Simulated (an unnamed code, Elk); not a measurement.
# H3Pt: X-ray structure factors from the self-consistent density

Structure refinements treat a crystal as free atoms side by side. For a made-up structure of H3Pt (cell and positions from a PBEsol relaxation) the runs below show what the calculated density changes in F(hkl).

Program: Elk 11.2.3 (patched build). Level of theory: DFT, PBE, all-electron APW+lo, Dirac cores, scalar-relativistic bands, static density, no spin. Results are calculated unless marked as measured.

The structure was built from a prototype and need not be the compound's stable phase.

### 1. Starting point

Symmetry: Pm-3m, No. 221, cubic system. The conventional cell has a = 2.932 Å, b = 2.932 Å, c = 2.932 Å, α = 90.00°, β = 90.00°, γ = 90.00°. Nearest to Pt lie 12 H at 2.07 Å. H has 4 Pt at 2.07 Å and 8 H at 2.07 Å nearest. Farther neighbours are not listed.

### 2. Ground state and structure factors

An all-electron density is needed, since X-rays see the cores too. Task 0 finds the density and task 195 Fourier-transforms it; tshift is off so that phases refer to the origin typed.

The input, elk.in:

```
tasks
  0
  195

xctype
  20

spinpol
  .false.

rgkmax
  7.0

gmaxvr
  14.0

lmaxo
  7

lmaxapw
  8

swidth
  0.002

tshift
  .false.

ramdisk
  .false.

hmaxvr
  5.5

maxscl
  120

epspot
  1e-06

sppath
  './'

avec
  5.53996692850 -0.00000000000 0.00000000000
  0.00000000000 5.53996692850 -0.00000000000
  0.00000000000 -0.00000000000 5.53996692850

atoms
  2
  'Pt.in'
  1
  0.0000000000 -0.0000000000 -0.0000000000   0.000000 0.000000 0.000000
  'H.in'
  3
  0.5000000000 0.5000000000 0.0000000000   0.000000 0.000000 0.000000
  0.5000000000 -0.0000000000 0.5000000000   0.000000 0.000000 0.000000
  -0.0000000000 0.5000000000 0.5000000000   0.000000 0.000000 0.000000

ngridk
  8 8 8
```

On the command line:

```
$ OMP_NUM_THREADS=4 elk
```

Numbers of over 12 decimals in the logs are rounded to 6 here.

The program printed:

```text
┌─────────────────────────┐
│ Elk code version 11.2.3 │
└─────────────────────────┘

All units are atomic (Hartree, Bohr, etc.)

┌─────────────────────────────────────────────────┐
│ Ground-state run starting from atomic densities │
└─────────────────────────────────────────────────┘

Lattice vectors :
   5.539966929      -0.000000000       0.000000000
   0.000000000       5.539966929      -0.000000000
   0.000000000      -0.000000000       5.539966929

Reciprocal lattice vectors :
   1.134155743      -0.000000000      -0.000000000
   0.000000000       1.134155743       0.000000000
   0.000000000       0.000000000       1.134155743

Unit cell volume      :    170.0284190
Brillouin zone volume :    1.458875022

Muffin-tin inner radius fraction :   0.1000000000E-01

Nuclei treated as point charges

Species : 1 (Pt)
 parameters loaded from : Pt.in
 name : platinum
 nuclear charge    :   -78.00000000
 electronic charge :    78.00000000
 atomic mass :    355605.4401
 muffin-tin radius :    2.578232122
 number of radial points in muffin-tin :   1393
 inner part over the whole radius :   0.9946312778E-02
 number on inner part of muffin-tin    :    998
 approximate nuclear radius :   0.1029052813E-03
 number of mesh points to nuclear radius :    525
 atomic positions (lattice), magnetic fields (Cartesian) :
  1 :   0.00000000  0.00000000  0.00000000    0.00000000  0.00000000  0.00000000

Species : 2 (H)
 parameters loaded from : H.in
 name : hydrogen
 nuclear charge    :   -1.000000000
 electronic charge :    1.000000000
 atomic mass :    1837.362221
 muffin-tin radius :    1.289116061
 number of radial points in muffin-tin :    393
 inner part over the whole radius :   0.9985304035E-02
 number on inner part of muffin-tin    :    258
 approximate nuclear radius :   0.2766748019E-04
 number of mesh points to nuclear radius :     78
 atomic positions (lattice), magnetic fields (Cartesian) :
  1 :   0.50000000  0.50000000  0.00000000    0.00000000  0.00000000  0.00000000
  2 :   0.50000000  0.00000000  0.50000000    0.00000000  0.00000000  0.00000000
  3 :   0.00000000  0.50000000  0.50000000    0.00000000  0.00000000  0.00000000

Total number of atoms per unit cell :    4
Total muffin-tin volume :    98.70913637
 ratio of muffin-tin to unit cell volume :   0.5805449287

Spin treatment :
 spin-unpolarised

Number of Bravais lattice symmetries :   48
Number of crystal symmetries         :   48
Crystal has inversion symmetry
Real symmetric eigensolver will be used

k-point grid :      8     8     8
k-point offset :    0.000000000       0.000000000       0.000000000
k-point set is reduced with full crystal symmetry group
Total number of k-points :       35

Muffin-tin radius times maximum |G+k| :    7.000000000
 using average radius
Maximum |G+k| for APW functions       :    4.344061927
Maximum (1/2)|G+k|²                   :    9.435437014
Maximum |G| for potential and density :    14.00000000
Constant for pseudocharge density :    9
 order of it for each species :   16  16
 order of it for pair densities of each species (exact exchange by exxq0 0: 17) :   16   5
Radial integration step length :    1

G-vector grid sizes :     25    25    25
Number of G-vectors :     7881

Maximum angular momentum used for
 APW functions            :    8
 outer part of muffin-tin :    7
 inner part of muffin-tin :    2

Total nuclear charge    :   -81.00000000
Total core charge       :    48.00000000
Total valence charge    :    33.00000000
Total excess charge     :    0.000000000
Total electronic charge :    81.00000000

Effective Wigner radius, rₛ :   0.7942964645

Number of empty states         :     16
Total number of valence states :     33
Total number of core states    :     48

Third-order local-orbitals added for an l without core states : T
Total number of local-orbitals :     62

Exchange-correlation functional :     20     0     0
 Perdew-Burke-Ernzerhof, Phys. Rev. Lett. 77, 3865 (1996)
 gradient requirement :    1
[...]
total energy                :     -18448.860911451

Density of states at Fermi energy :    57.08182247
 (states/Hartree/unit cell)

Estimated indirect band gap :   0.1710041483E-02
 from k-point 28 to k-point 18
Estimated direct band gap   :   0.2633723853E-01
 at k-point 8

Charges :
 core                        :    48.00000000
 valence                     :    33.00000000
 interstitial                :    2.526723114
 muffin-tins (core leakage)
  species : 1 (Pt)
   atom 1                    :    76.41806634     (  0.5643660720E-03)
  species : 2 (H)
   atom 1                    :   0.6850701811     (   0.000000000    )
   atom 2                    :   0.6850701811     (   0.000000000    )
   atom 3                    :   0.6850701811     (   0.000000000    )
 total in muffin-tins        :    78.47327689
 total calculated charge     :    80.99756195
 total charge                :    81.00000000
 error                       :   0.2438048423E-02

RMS change in Kohn-Sham potential (target) :    22.33361366     (  0.1000000000E-05)
Absolute change in total energy (target)   :   0.9017712856E-01 (  0.1000000000E-03)

[... loops 3 to 20 left out ...]

┌──────────────────┐
│ Loop number : 21 │
└──────────────────┘

Energies :
 Fermi                       :     0.359601
 sum of occupied eigenvalues :     -11334.471396137
 electron kinetic            :      21111.490170495
 core electron kinetic       :      20286.101642475
 Coulomb                     :     -39201.530720816
 Coulomb potential           :     -31976.995625716
 nuclear-nuclear             :     -1583.6509030463
 electron-nuclear            :     -43286.928294781
 Hartree                     :      5669.0484770122
 Madelung                    :     -23213.032907957
 xc potential                :     -468.96594091623
 exchange                    :     -353.43560659299
 correlation                 :     -4.918875
 electron entropic           :    -0.36818881187093E-03
 total energy                :     -18448.395399921

Density of states at Fermi energy :    30.41721990
 (states/Hartree/unit cell)

Estimated indirect band gap :   0.3801150002E-02
 from k-point 18 to k-point 21
Estimated direct band gap   :   0.3014675989E-01
 at k-point 5

Charges :
 core                        :    48.00000000
 valence                     :    33.00000000
 interstitial                :    2.303839685
 muffin-tins (core leakage)
  species : 1 (Pt)
   atom 1                    :    76.88736587     (  0.5131292203E-03)
  species : 2 (H)
[...]
total in muffin-tins        :    78.69616031
 total calculated charge     :    80.99771502
 total charge                :    81.00000000
 error                       :   0.2284976916E-02

RMS change in Kohn-Sham potential (target) :   0.6225438712E-06 (  0.1000000000E-05)
Absolute change in total energy (target)   :   0.1545511623E-05 (  0.1000000000E-03)

Convergence targets achieved

┌──────────────────┐
│ Loop number : 22 │
└──────────────────┘

Energies :
 Fermi                       :     0.359601
 sum of occupied eigenvalues :     -11334.471396067
 electron kinetic            :      21111.490170633
 core electron kinetic       :      20286.101642572
 Coulomb                     :     -39201.530720890
 Coulomb potential           :     -31976.995625779
 nuclear-nuclear             :     -1583.6509030463
 electron-nuclear            :     -43286.928294861
 Hartree                     :      5669.0484770175
 Madelung                    :     -23213.032908000
 xc potential                :     -468.96594092143
 exchange                    :     -353.43560659342
 correlation                 :     -4.918875
 electron entropic           :    -0.36818881141566E-03
 total energy                :     -18448.395399858

Density of states at Fermi energy :    30.41721986
 (states/Hartree/unit cell)

Estimated indirect band gap :   0.3801150015E-02
 from k-point 18 to k-point 21
Estimated direct band gap   :   0.3014676001E-01
 at k-point 5

Charges :
 core                        :    48.00000000
 valence                     :    33.00000000
 interstitial                :    2.303839685
 muffin-tins (core leakage)
  species : 1 (Pt)
   atom 1                    :    76.88736587     (  0.5131292192E-03)
  species : 2 (H)
   atom 1                    :   0.6029314803     (   0.000000000    )
   atom 2                    :   0.6029314803     (   0.000000000    )
   atom 3                    :   0.6029314803     (   0.000000000    )
 total in muffin-tins        :    78.69616031
 total calculated charge     :    80.99771502
 total charge                :    81.00000000
 error                       :   0.2284976915E-02

┌──────────────────────────────┐
│ Self-consistent loop stopped │
└──────────────────────────────┘

Warning : core states of species 1 leak from the muffin-tin :   0.5131292192E-03

Wrote STATE.OUT
```

Run time: 18 s. Hardware: 4 threads of Arm Neoverse V1, shared host; peak memory 0.16 GiB.

SFACRHO.OUT:

```text

h k l indices transformed by vhmat matrix:
   1.000000000       0.000000000       0.000000000    
   0.000000000       1.000000000       0.000000000    
   0.000000000       0.000000000       1.000000000    

      h      k      l  multipl.   |H|            Re(F)            Im(F)           |F|

      0      0      0      1   0.0000000       81.000000      0.13716366E-16   81.000000    
      0      0     -1      6   1.1341557       67.967729     -0.15370149E-15   67.967729    
      1     -1      0     12   1.6039384       62.422535     -0.38076485E-17   62.422535    
     -1      1      1      8   1.9644154       59.578474     -0.47556479E-17   59.578474    
      0      2      0      6   2.2683115       56.206907     -0.86608408E-16   56.206907    
     -1     -2      0     24   2.5360493       52.926458     -0.33346234E-16   52.926458    
     -1      1     -2     24   2.7781029       50.777417     -0.43434040E-16   50.777417    
     -2      2      0     12   3.2078769       47.441511     -0.67815285E-17   47.441511    
     -3      0      0      6   3.4024672       45.700164     -0.43045436E-16   45.700164    
      2     -1      2     24   3.4024672       45.664609      0.14100901E-16   45.664609    
      1      3      0     24   3.5865154       44.309974     -0.11519228E-16   44.309974    
     -3     -1     -1     24   3.7615691       43.256003      0.76240616E-16   43.256003    
     -2      2     -2      8   3.9288307       42.101141      0.49471394E-16   42.101141    
      0     -2      3     24   4.0892567       40.888935      0.52504515E-16   40.888935    
      1     -3     -2     48   4.2436222       39.912808     -0.14677547E-16   39.912808    
      0      0      4      6   4.5366230       38.264635      0.51513099E-16   38.264635    
     -2      2     -3     24   4.6762439       37.342599     -0.30576785E-16   37.342599    
      1      0     -4     24   4.6762439       37.353722     -0.11514438E-16   37.353722
```

Elk indexes on the primitive cell of elk.in and gives |H| = 4π sin θ/λ in inverse bohr. Below, one row stands for each form hkl of the conventional cell (m members, Friedel mates merged), F is for one primitive cell and the density is static (no thermal factor). Free-atom factors are Waasmaier and Kirfel's, and R is Σm||F|−|F'||/Σm|F|.

| hkl | m | sin θ/λ (Å⁻¹) | abs F, DFT | neutral atoms | diff. |
| --- | --- | --- | --- | --- | --- |
| 100 | 6 | 0.171 | 67.968 | 68.102 | -0.134 |
| 110 | 12 | 0.241 | 62.422 | 62.640 | -0.217 |
| 111 | 8 | 0.295 | 59.578 | 59.716 | -0.138 |
| 200 | 6 | 0.341 | 56.207 | 56.303 | -0.096 |
| 210 | 24 | 0.381 | 52.926 | 52.931 | -0.004 |
| 211 | 24 | 0.418 | 50.777 | 50.711 | +0.066 |
| 220 | 12 | 0.482 | 47.441 | 47.421 | +0.021 |
| 300 | 6 | 0.512 | 45.700 | 45.613 | +0.087 |
| 221 | 24 | 0.512 | 45.665 | 45.613 | +0.051 |
| 310 | 24 | 0.539 | 44.310 | 44.272 | +0.038 |
| 311 | 24 | 0.566 | 43.256 | 43.250 | +0.006 |
| 222 | 8 | 0.591 | 42.101 | 42.113 | -0.011 |
| 320 | 24 | 0.615 | 40.889 | 40.917 | -0.028 |
| 321 | 48 | 0.638 | 39.913 | 39.962 | -0.049 |

### 3. The highest occupied states alone

An energy window below the Fermi level keeps the highest occupied states, to see at which angles they scatter; shallow core shells can lie inside it and anion s states outside. No new self-consistency is needed.

elk.in, as its differences from that of step 2:

```diff
@@ -1,3 +1,2 @@
 tasks
-  0
   195
@@ -40,2 +39,5 @@
 
+wsfac
+  -0.191640 0.659600
+
 sppath
```

On the command line:

```
$ OMP_NUM_THREADS=4 elk
```

The program printed:

```text
┌─────────────────────────────────┐
│ Elk code version 11.2.3 started │
└─────────────────────────────────┘

Info(readinput): the functional depends on the density's gradient
 muffin-tin radial points multiplied by    2.00000
 (not where nrmtscf is given)

┌────────────────────┐
│ Current task : 195 │
└────────────────────┘
Info(checkmt): changed muffin-tin radius of species 1 (Pt) from   2.8000 to   2.5782
Info(checkmt): changed muffin-tin radius of species 2 (H) from   1.4000 to   1.2891

Info(sfacrho): density structure factors written to SFACRHO.OUT

 Energy window :  -0.1916400000      0.6596000000

┌──────────────────┐
│ Elk code stopped │
└──────────────────┘
```

The job ended after 2.6 s (4 threads; peak memory 0.16 GiB).

States within 15 eV below the Fermi level hold 13.00 electrons; any levels below the window count with the cores. Their amplitudes can exceed the total, where window and core parts have opposite phase:

| hkl | sin θ/λ (Å⁻¹) | abs F, window | abs F, all |
| --- | --- | --- | --- |
| 100 | 0.171 | 3.903 | 67.968 |
| 110 | 0.241 | 1.734 | 62.422 |
| 111 | 0.295 | 1.819 | 59.578 |
| 200 | 0.341 | 1.014 | 56.207 |
| 210 | 0.381 | 0.003 | 52.926 |
| 211 | 0.418 | 0.123 | 50.777 |
| 220 | 0.482 | 0.002 | 47.441 |
| 300 | 0.512 | 0.244 | 45.700 |
| 221 | 0.512 | 0.279 | 45.665 |
| 310 | 0.539 | 0.264 | 44.310 |

(Part 1 of 2 ends here.)

[Logs are printed without paths, hosts, clocks, repeated set-up lines and the standing remarks that a program may print on its own settings, such as how far it seeks lower states.]

[Hosts, paths, dates, database ids (printed as entryN), source tags and the programs' standing remarks are cut or masked in the printed files.]
